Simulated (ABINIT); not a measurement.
# Beyond one shot: CsPbI2Br (P4/mmm)

Aim: iterate the self-energy on CsPbI2Br (P4/mmm) and follow the gap from cycle to cycle.

Calculated with ABINIT 10.8.3; PBE and many-body steps on it, plane waves.

Report form: the programs' logs are mostly left out.

**1. Set-up**

Symmetry: P4/mmm, No. 123, tetragonal system. The conventional cell has a = 6.375 Å, b = 6.375 Å, c = 5.962 Å, α = 90.00°, β = 90.00°, γ = 90.00°. Nearest to Cs lie 8 I at 4.36 Å and 4 Br at 4.51 Å. Nearest to Pb lie 2 Br at 2.98 Å and 4 I at 3.19 Å. I has 2 Pb at 3.19 Å and 4 Cs at 4.36 Å nearest. Nearest to Br lie 2 Pb at 2.98 Å and 4 Cs at 4.51 Å. Farther neighbours and most contacts between anions are not listed.

Structure file:

```cif
data_structure
_symmetry_space_group_name_H-M 'P4/mmm'
_symmetry_Int_Tables_number 123
_cell_length_a 6.3753
_cell_length_b 6.3753
_cell_length_c 5.9622
_cell_angle_alpha 90.000
_cell_angle_beta 90.000
_cell_angle_gamma 90.000
_cell_volume 242.33
loop_
_atom_site_label
_atom_site_type_symbol
_atom_site_symmetry_multiplicity
_atom_site_Wyckoff_symbol
_atom_site_fract_x
_atom_site_fract_y
_atom_site_fract_z
_atom_site_occupancy
Cs1 Cs 1 d 0.50000 0.50000 0.50000 1
Pb1 Pb 1 a 0.00000 0.00000 0.00000 1
I1 I 2 f 0.00000 0.50000 0.00000 1
Br1 Br 1 b 0.00000 0.00000 0.50000 1
```

The cell and positions are those that the Materials Project relaxed with its own functionals (PBE, PBE+U or r2SCAN), kept fixed. Spin-orbit coupling is left out unless a step names it.

**2. Empty states on the mesh, 2×2×2 mesh, 162 bands**

This step: ABINIT 10.8.3; DFT, PBE, plane waves, norm-conserving pseudopotentials.

The sums over transitions need many empty states on a uniform mesh; this step solves for them.

Input file run.abi:

```
acell 3*1.0 Angstrom
rprim 
  6.375296000000 0.000000000000 0.000000000000
  0.000000000000 6.375296000000 0.000000000000
  0.000000000000 0.000000000000 5.962220000000
ntypat 4
znucl 55 82 53 35
natom 5
typat 1 2 3 3 4
xred 
  0.500000000000 0.500000000000 0.500000000000
  0.000000000000 0.000000000000 0.000000000000
  0.000000000000 0.500000000000 0.000000000000
  0.500000000000 0.000000000000 0.000000000000
  0.000000000000 0.000000000000 0.500000000000
pp_dirpath "pseudos"
pseudos "Cs.upf, Pb.upf, I.upf, Br.upf"
ecut 34
ngkpt 2 2 2
nshiftk 1
shiftk 0 0 0
kptopt 1
chksymbreak 0
iscf -2
irdden 1
istwfk *1
nband 162
nbdbuf 14
tolwfr 1e-09
nstep 60
prtvol 0
indata_prefix "in"
outdata_prefix "out"
tmpdata_prefix "tmp"
```

Command:

```bash
> OMP_NUM_THREADS=1 mpirun -n 4 abinit run.abi > log
```

It took 5.7 min on 4 MPI ranks of Intel Xeon Platinum 8375C at 2.90GHz (Ice Lake), shared host; peak memory 0.64 GiB; 23 min of CPU time.

Numbers from this step:

| Item | Value |
| --- | --- |
| gap | 1.485 eV |
| k of the valence top | 0.5, 0.5, 0.5 |
| k of the conduction bottom | 0.5, 0.5, 0.5 |
| least direct gap | 1.485 eV |
| k points computed | 6 |
| lowest point of the top converged band, above the valence top | 26.73 eV |

On this mesh the gap is 1.485 eV.

The density comes from a self-consistent run that is not shown.

**3. Screening, 2×2×2 mesh, 148 bands, screening to 87.1 eV**

The RPA dielectric matrix is built and inverted for each q.

This step: RPA screening on PBE, plane waves, norm-conserving pseudopotentials.

run.abi, as its differences from that of step 2:

```diff
@@ -23,10 +23,11 @@
 chksymbreak 0
-iscf -2
-irdden 1
 istwfk *1
-nband 162
-nbdbuf 14
-tolwfr 1e-09
-nstep 60
-prtvol 0
+occopt 1
+irdwfk 1
+optdriver 3
+nband 148
+ecuteps 3.2
+inclvkb 2
+awtr 1
+symchi 1
 indata_prefix "in"
```

It took 3.4 min on 4 MPI ranks; peak memory 3.6 GiB; 14 min of CPU time.

Numbers from this step:

```yaml
eps_infinity_with_local_fields_on_this_mesh_along_the_program_s_q_direction: 9.800
the_same_without_local_fields: 11.16
plasma_frequency: 23.61 eV
plane_waves_in_the_screening_matrix: 461
```

Local fields lower ε∞ by 12 %. On a Γ-centred mesh this coarse the value itself is usually too large, while a short band sum pulls it down.

**4. G0W0**

The self-energy is evaluated for the states that the input lists, and the levels follow from it, in one-shot runs by the linearised quasiparticle equation.

This step: G0W0 on PBE, plane waves, norm-conserving pseudopotentials.

run.abi, as its differences from that of step 3:

```diff
@@ -26,8 +26,17 @@
 irdwfk 1
-optdriver 3
+optdriver 4
 nband 148
+gwcalctyp 0
+ecutsigx 34
+symsigma 1
+nkptgw 2
+kptgw 
+  0.5000000000 0.5000000000 0.5000000000
+  0.0000000000 0.0000000000 0.0000000000
+bdgw 
+  48 51
+  48 51
 ecuteps 3.2
-inclvkb 2
-awtr 1
-symchi 1
+irdscr 1
+ppmodel 1
 indata_prefix "in"
```

Run time: 26 s. Hardware: 4 MPI ranks; peak memory 2.3 GiB; 1.7 min of CPU time.

Numbers from this step:

- G0W0 gap on the points computed: 2.523 eV
- starting gap on the mesh: 1.485 eV
- k of the valence top: 0.5, 0.5, 0.5
- k of the conduction bottom: 0.5, 0.5, 0.5
- Z at the valence top: 0.801
- Z at the conduction bottom: 0.813
- least direct G0W0 gap on the computed points: 2.523 eV

The gap on the mesh goes from 1.48 eV to 2.52 eV, a correction of +1.04 eV.

**5. QSGW, cycle 1**

This step: QSGW on PBE, plane waves, norm-conserving pseudopotentials.

run.abi, as its differences from that of step 4:

```diff
@@ -28,12 +28,20 @@
 nband 148
-gwcalctyp 0
+gwcalctyp 28
 ecutsigx 34
-symsigma 1
-nkptgw 2
+symsigma 0
+nkptgw 6
 kptgw 
+  0.0000000000 0.0000000000 0.0000000000
+  0.5000000000 0.0000000000 0.0000000000
+  0.5000000000 0.5000000000 0.0000000000
+  0.0000000000 0.0000000000 0.5000000000
+  0.5000000000 0.0000000000 0.5000000000
   0.5000000000 0.5000000000 0.5000000000
-  0.0000000000 0.0000000000 0.0000000000
 bdgw 
-  48 51
-  48 51
+  37 55
+  37 55
+  37 55
+  37 55
+  37 55
+  37 55
 ecuteps 3.2
@@ -41,2 +49,3 @@
 ppmodel 1
+rhoqpmix 0.3
 indata_prefix "in"
```

Run time: 3.4 min. Hardware: 4 MPI ranks; peak memory 4 GiB.

Numbers from this step:

```yaml
quasiparticle_gap_on_the_mesh: 2.647 eV
gap_of_the_density_functional_on_the_mesh: 1.485 eV
k_of_the_valence_top: 0.5, 0.5, 0.5
k_of_the_conduction_bottom: 0.5, 0.5, 0.5
z_at_the_valence_top: 1
z_at_the_conduction_bottom: 1
least_direct_quasiparticle_gap_on_the_computed_points: 2.647 eV
```

Against G0W0 in ABINIT (2×2×2 mesh, 148 bands, screening to 87.1 eV, Godby-Needs plasmon pole), the gap moves by +0.124 eV.

**6. Screening, 2×2×2 mesh, 148 bands, screening to 87.1 eV**

This step: RPA screening on PBE, plane waves, norm-conserving pseudopotentials.

run.abi, as its differences from that of step 5:

```diff
@@ -26,26 +26,13 @@
 irdwfk 1
-optdriver 4
+optdriver 3
 nband 148
+ecuteps 3.2
+inclvkb 2
+awtr 1
+symchi 1
 gwcalctyp 28
-ecutsigx 34
-symsigma 0
-nkptgw 6
-kptgw 
-  0.0000000000 0.0000000000 0.0000000000
-  0.5000000000 0.0000000000 0.0000000000
-  0.5000000000 0.5000000000 0.0000000000
-  0.0000000000 0.0000000000 0.5000000000
-  0.5000000000 0.0000000000 0.5000000000
-  0.5000000000 0.5000000000 0.5000000000
-bdgw 
-  37 55
-  37 55
-  37 55
-  37 55
-  37 55
-  37 55
-ecuteps 3.2
-irdscr 1
-ppmodel 1
-rhoqpmix 0.3
+mbpt_sciss 1.310 eV
+nqptdm 1
+qptdm 
+  0 0 0
 indata_prefix "in"
```

It took 2.2 min on 4 MPI ranks; peak memory 3.6 GiB.

This step gave:

```yaml
eps_infinity_with_local_fields_on_this_mesh_along_the_program_s_q_direction: 7.097
the_same_without_local_fields: 7.926
plasma_frequency: 23.61 eV
plane_waves_in_the_screening_matrix: 461
```

This screening uses the functional's bands under a rigid shift, the mean opening of the cycle before.

**7. Screening, 2×2×2 mesh, 148 bands, screening to 87.1 eV**

This step: RPA screening on PBE from quasiparticle energies and orbitals, plane waves, norm-conserving pseudopotentials.

run.abi, as its differences from that of step 6:

```diff
@@ -32,7 +32,11 @@
 symchi 1
+irdqps 1
 gwcalctyp 28
-mbpt_sciss 1.310 eV
-nqptdm 1
+nqptdm 5
 qptdm 
-  0 0 0
+  0.5000000000 0.0000000000 0.0000000000
+  0.5000000000 0.5000000000 0.0000000000
+  0.0000000000 0.0000000000 0.5000000000
+  0.5000000000 0.0000000000 0.5000000000
+  0.5000000000 0.5000000000 0.5000000000
 indata_prefix "in"
```

Input file mrgscr.stdin:

```
2
merged
q0_SCR
out_SCR
1
```

Command:

```bash
> OMP_NUM_THREADS=1 mpirun -n 4 abinit run.abi > log; mrgscr < mrgscr.stdin
```

Run time: 73 s. Hardware: 4 MPI ranks; peak memory 3 GiB; 4.9 min of CPU time.

Numbers from this step:

| Quantity | Value |
| --- | --- |
| plasma frequency | 23.61 eV |
| plane waves in the screening matrix | 461 |

This screening reads the quasiparticle levels of the cycle before.

**8. QSGW, cycle 2**

The corrected levels of the last cycle go back in.

This step: QSGW on PBE, plane waves, norm-conserving pseudopotentials.

run.abi, as its differences from that of step 7:

```diff
@@ -26,12 +26,10 @@
 irdwfk 1
-optdriver 3
+optdriver 4
 nband 148
-ecuteps 3.2
-inclvkb 2
-awtr 1
-symchi 1
-irdqps 1
 gwcalctyp 28
-nqptdm 5
-qptdm 
+ecutsigx 34
+symsigma 0
+nkptgw 6
+kptgw 
+  0.0000000000 0.0000000000 0.0000000000
   0.5000000000 0.0000000000 0.0000000000
@@ -41,2 +39,14 @@
   0.5000000000 0.5000000000 0.5000000000
+bdgw 
+  37 55
+  37 55
+  37 55
+  37 55
+  37 55
+  37 55
+ecuteps 3.2
+irdscr 1
+ppmodel 1
+irdqps 1
+rhoqpmix 0.3
 indata_prefix "in"
```

Command:

```bash
> OMP_NUM_THREADS=1 mpirun -n 4 abinit run.abi > log
```

The job ended after 3.4 min (4 MPI ranks; peak memory 4 GiB).

Numbers from this step:

| Quantity | Value |
| --- | --- |
| quasiparticle gap on the mesh | 2.875 eV |
| gap of the density functional on the mesh | 1.485 eV |
| k of the valence top | 0.5, 0.5, 0.5 |
| k of the conduction bottom | 0.5, 0.5, 0.5 |
| least direct quasiparticle gap on the computed points | 2.875 eV |

Against the cycle before, the gap moves by +0.228 eV.

**9. Screening, 2×2×2 mesh, 148 bands, screening to 87.1 eV**

This step: RPA screening on PBE, plane waves, norm-conserving pseudopotentials.

run.abi, as its differences from that of step 8:

```diff
@@ -26,27 +26,13 @@
 irdwfk 1
-optdriver 4
+optdriver 3
 nband 148
+ecuteps 3.2
+inclvkb 2
+awtr 1
+symchi 1
 gwcalctyp 28
-ecutsigx 34
-symsigma 0
-nkptgw 6
-kptgw 
-  0.0000000000 0.0000000000 0.0000000000
-  0.5000000000 0.0000000000 0.0000000000
-  0.5000000000 0.5000000000 0.0000000000
-  0.0000000000 0.0000000000 0.5000000000
-  0.5000000000 0.0000000000 0.5000000000
-  0.5000000000 0.5000000000 0.5000000000
-bdgw 
-  37 55
-  37 55
-  37 55
-  37 55
-  37 55
-  37 55
-ecuteps 3.2
-irdscr 1
-ppmodel 1
-irdqps 1
-rhoqpmix 0.3
+mbpt_sciss 1.539 eV
+nqptdm 1
+qptdm 
+  0 0 0
 indata_prefix "in"
```

The job ended after 2.2 min (4 MPI ranks; peak memory 3.6 GiB; 8.6 min of CPU time).

This step gave:

- ε∞ with local fields, on this mesh, along the program's q direction: 6.804
- the same without local fields: 7.583
- plasma frequency: 23.61 eV
- plane waves in the screening matrix: 461

This screening uses the functional's bands under a rigid shift, the mean opening of the cycle before.

**10. Screening, 2×2×2 mesh, 148 bands, screening to 87.1 eV**

This step: RPA screening on PBE from quasiparticle energies and orbitals, plane waves, norm-conserving pseudopotentials.

run.abi, as its differences from that of step 9:

```diff
@@ -32,7 +32,11 @@
 symchi 1
+irdqps 1
 gwcalctyp 28
-mbpt_sciss 1.539 eV
-nqptdm 1
+nqptdm 5
 qptdm 
-  0 0 0
+  0.5000000000 0.0000000000 0.0000000000
+  0.5000000000 0.5000000000 0.0000000000
+  0.0000000000 0.0000000000 0.5000000000
+  0.5000000000 0.0000000000 0.5000000000
+  0.5000000000 0.5000000000 0.5000000000
 indata_prefix "in"
```

mrgscr.stdin is that of step 7.

Command:

```bash
> OMP_NUM_THREADS=1 mpirun -n 4 abinit run.abi > log; mrgscr < mrgscr.stdin
```

Elapsed: 73 s, on 4 MPI ranks; peak memory 3 GiB; 4.9 min of CPU time.

This step gave:

- plasma frequency: 23.61 eV
- plane waves in the screening matrix: 461

This screening reads the quasiparticle levels of the cycle before.

**11. QSGW, cycle 3**

This step: QSGW on PBE, plane waves, norm-conserving pseudopotentials.

run.abi, as its differences from that of step 10:

```diff
@@ -26,12 +26,10 @@
 irdwfk 1
-optdriver 3
+optdriver 4
 nband 148
-ecuteps 3.2
-inclvkb 2
-awtr 1
-symchi 1
-irdqps 1
 gwcalctyp 28
-nqptdm 5
-qptdm 
+ecutsigx 34
+symsigma 0
+nkptgw 6
+kptgw 
+  0.0000000000 0.0000000000 0.0000000000
   0.5000000000 0.0000000000 0.0000000000
@@ -41,2 +39,14 @@
   0.5000000000 0.5000000000 0.5000000000
+bdgw 
+  37 55
+  37 55
+  37 55
+  37 55
+  37 55
+  37 55
+ecuteps 3.2
+irdscr 1
+ppmodel 1
+irdqps 1
+rhoqpmix 0.3
 indata_prefix "in"
```

Command:

```bash
> OMP_NUM_THREADS=1 mpirun -n 4 abinit run.abi > log
```

The job ended after 3.4 min (4 MPI ranks; peak memory 4 GiB; 14 min of CPU time).

This step gave:

| Property | Result |
| --- | --- |
| quasiparticle gap on the mesh | 2.912 eV |
| gap of the density functional on the mesh | 1.485 eV |
| k of the valence top | 0.5, 0.5, 0.5 |
| k of the conduction bottom | 0.5, 0.5, 0.5 |
| least direct quasiparticle gap on the computed points | 2.912 eV |

Against the cycle before, the gap moves by +0.037 eV.

**12. Screening, 2×2×2 mesh, 148 bands, screening to 87.1 eV**

This step: RPA screening on PBE, plane waves, norm-conserving pseudopotentials.

run.abi, as its differences from that of step 11:

```diff
@@ -26,27 +26,13 @@
 irdwfk 1
-optdriver 4
+optdriver 3
 nband 148
+ecuteps 3.2
+inclvkb 2
+awtr 1
+symchi 1
 gwcalctyp 28
-ecutsigx 34
-symsigma 0
-nkptgw 6
-kptgw 
-  0.0000000000 0.0000000000 0.0000000000
-  0.5000000000 0.0000000000 0.0000000000
-  0.5000000000 0.5000000000 0.0000000000
-  0.0000000000 0.0000000000 0.5000000000
-  0.5000000000 0.0000000000 0.5000000000
-  0.5000000000 0.5000000000 0.5000000000
-bdgw 
-  37 55
-  37 55
-  37 55
-  37 55
-  37 55
-  37 55
-ecuteps 3.2
-irdscr 1
-ppmodel 1
-irdqps 1
-rhoqpmix 0.3
+mbpt_sciss 1.586 eV
+nqptdm 1
+qptdm 
+  0 0 0
 indata_prefix "in"
```

The job ended after 2.2 min (4 MPI ranks; peak memory 3.5 GiB; 8.7 min of CPU time).

This step gave:

- ε∞ with local fields, on this mesh, along the program's q direction: 6.748
- the same without local fields: 7.518
- plasma frequency: 23.61 eV
- plane waves in the screening matrix: 461

This screening uses the functional's bands under a rigid shift, the mean opening of the cycle before.

**13. Screening, 2×2×2 mesh, 148 bands, screening to 87.1 eV**

This step: RPA screening on PBE from quasiparticle energies and orbitals, plane waves, norm-conserving pseudopotentials.

run.abi, as its differences from that of step 12:

```diff
@@ -32,7 +32,11 @@
 symchi 1
+irdqps 1
 gwcalctyp 28
-mbpt_sciss 1.586 eV
-nqptdm 1
+nqptdm 5
 qptdm 
-  0 0 0
+  0.5000000000 0.0000000000 0.0000000000
+  0.5000000000 0.5000000000 0.0000000000
+  0.0000000000 0.0000000000 0.5000000000
+  0.5000000000 0.0000000000 0.5000000000
+  0.5000000000 0.5000000000 0.5000000000
 indata_prefix "in"
```

mrgscr.stdin is that of step 10.

Command:

```bash
> OMP_NUM_THREADS=1 mpirun -n 4 abinit run.abi > log; mrgscr < mrgscr.stdin
```

It took 78 s on 4 MPI ranks; peak memory 3 GiB; 5.2 min of CPU time.

Numbers from this step:

| Item | Value |
| --- | --- |
| plasma frequency | 23.61 eV |
| plane waves in the screening matrix | 461 |

This screening reads the quasiparticle levels of the cycle before.

**14. QSGW, cycle 4**

This step: QSGW on PBE, plane waves, norm-conserving pseudopotentials.

run.abi, as its differences from that of step 13:

```diff
@@ -26,12 +26,10 @@
 irdwfk 1
-optdriver 3
+optdriver 4
 nband 148
-ecuteps 3.2
-inclvkb 2
-awtr 1
-symchi 1
-irdqps 1
 gwcalctyp 28
-nqptdm 5
-qptdm 
+ecutsigx 34
+symsigma 0
+nkptgw 6
+kptgw 
+  0.0000000000 0.0000000000 0.0000000000
   0.5000000000 0.0000000000 0.0000000000
@@ -41,2 +39,14 @@
   0.5000000000 0.5000000000 0.5000000000
+bdgw 
+  37 55
+  37 55
+  37 55
+  37 55
+  37 55
+  37 55
+ecuteps 3.2
+irdscr 1
+ppmodel 1
+irdqps 1
+rhoqpmix 0.3
 indata_prefix "in"
```

Command:

```bash
> OMP_NUM_THREADS=1 mpirun -n 4 abinit run.abi > log
```

Run time: 3.5 min. Hardware: 4 MPI ranks; peak memory 4 GiB; 14 min of CPU time.

Numbers from this step:

```
quasiparticle gap on the mesh                         : 2.9 eV
gap of the density functional on the mesh             : 1.485 eV
k of the valence top                                  : 0.5, 0.5, 0.5
k of the conduction bottom                            : 0.5, 0.5, 0.5
least direct quasiparticle gap on the computed points : 2.9 eV
```

Against the cycle before, the gap moves by −0.012 eV.

**15. Screening, 2×2×2 mesh, 148 bands, screening to 87.1 eV**

This step: RPA screening on PBE, plane waves, norm-conserving pseudopotentials.

run.abi, as its differences from that of step 14:

```diff
@@ -26,27 +26,13 @@
 irdwfk 1
-optdriver 4
+optdriver 3
 nband 148
+ecuteps 3.2
+inclvkb 2
+awtr 1
+symchi 1
 gwcalctyp 28
-ecutsigx 34
-symsigma 0
-nkptgw 6
-kptgw 
-  0.0000000000 0.0000000000 0.0000000000
-  0.5000000000 0.0000000000 0.0000000000
-  0.5000000000 0.5000000000 0.0000000000
-  0.0000000000 0.0000000000 0.5000000000
-  0.5000000000 0.0000000000 0.5000000000
-  0.5000000000 0.5000000000 0.5000000000
-bdgw 
-  37 55
-  37 55
-  37 55
-  37 55
-  37 55
-  37 55
-ecuteps 3.2
-irdscr 1
-ppmodel 1
-irdqps 1
-rhoqpmix 0.3
+mbpt_sciss 1.581 eV
+nqptdm 1
+qptdm 
+  0 0 0
 indata_prefix "in"
```

Wall time 2.2 min (4 MPI ranks); peak memory 3.5 GiB; 8.8 min of CPU time.

Numbers from this step:

| Quantity | Value |
| --- | --- |
| ε∞ with local fields, on this mesh, along the program's q direction | 6.754 |
| the same without local fields | 7.525 |
| plasma frequency | 23.61 eV |
| plane waves in the screening matrix | 461 |

This screening uses the functional's bands under a rigid shift, the mean opening of the cycle before.

**16. Screening, 2×2×2 mesh, 148 bands, screening to 87.1 eV**

This step: RPA screening on PBE from quasiparticle energies and orbitals, plane waves, norm-conserving pseudopotentials.

run.abi, as its differences from that of step 15:

```diff
@@ -32,7 +32,11 @@
 symchi 1
+irdqps 1
 gwcalctyp 28
-mbpt_sciss 1.581 eV
-nqptdm 1
+nqptdm 5
 qptdm 
-  0 0 0
+  0.5000000000 0.0000000000 0.0000000000
+  0.5000000000 0.5000000000 0.0000000000
+  0.0000000000 0.0000000000 0.5000000000
+  0.5000000000 0.0000000000 0.5000000000
+  0.5000000000 0.5000000000 0.5000000000
 indata_prefix "in"
```

mrgscr.stdin is that of step 13.

Command:

```bash
> OMP_NUM_THREADS=1 mpirun -n 4 abinit run.abi > log; mrgscr < mrgscr.stdin
```

It took 77 s on 4 MPI ranks; peak memory 3 GiB.

This step gave:

```yaml
plasma_frequency: 23.61 eV
plane_waves_in_the_screening_matrix: 461
```

This screening reads the quasiparticle levels of the cycle before.

(Part 1 of 2 ends here.)

[Paths, hosts, dates, memory and timing lines, banners, echoed tables and standing remarks are left out of the program output.]

[Logs are printed without paths, hosts, clocks, repeated set-up lines and the standing remarks that a program may print on its own settings, such as how far it seeks lower states.]

[Runs of the session that timed out or met a known fault of the program may be left out.]

[Hosts, paths, dates, database ids (printed as entryN), source tags and the programs' standing remarks are cut or masked in the printed files.]

[G0W0 gaps are taken among the corrected bands and points alone; a level outside them can change the order at an edge.]

[Where the unnamed code stands beside ABINIT at settings called matched, ABINIT's density can come from a denser mesh and the files from another edition; pairs whose starting gaps differed by over 0.03 eV were left out, so agreement reads better than it is.]
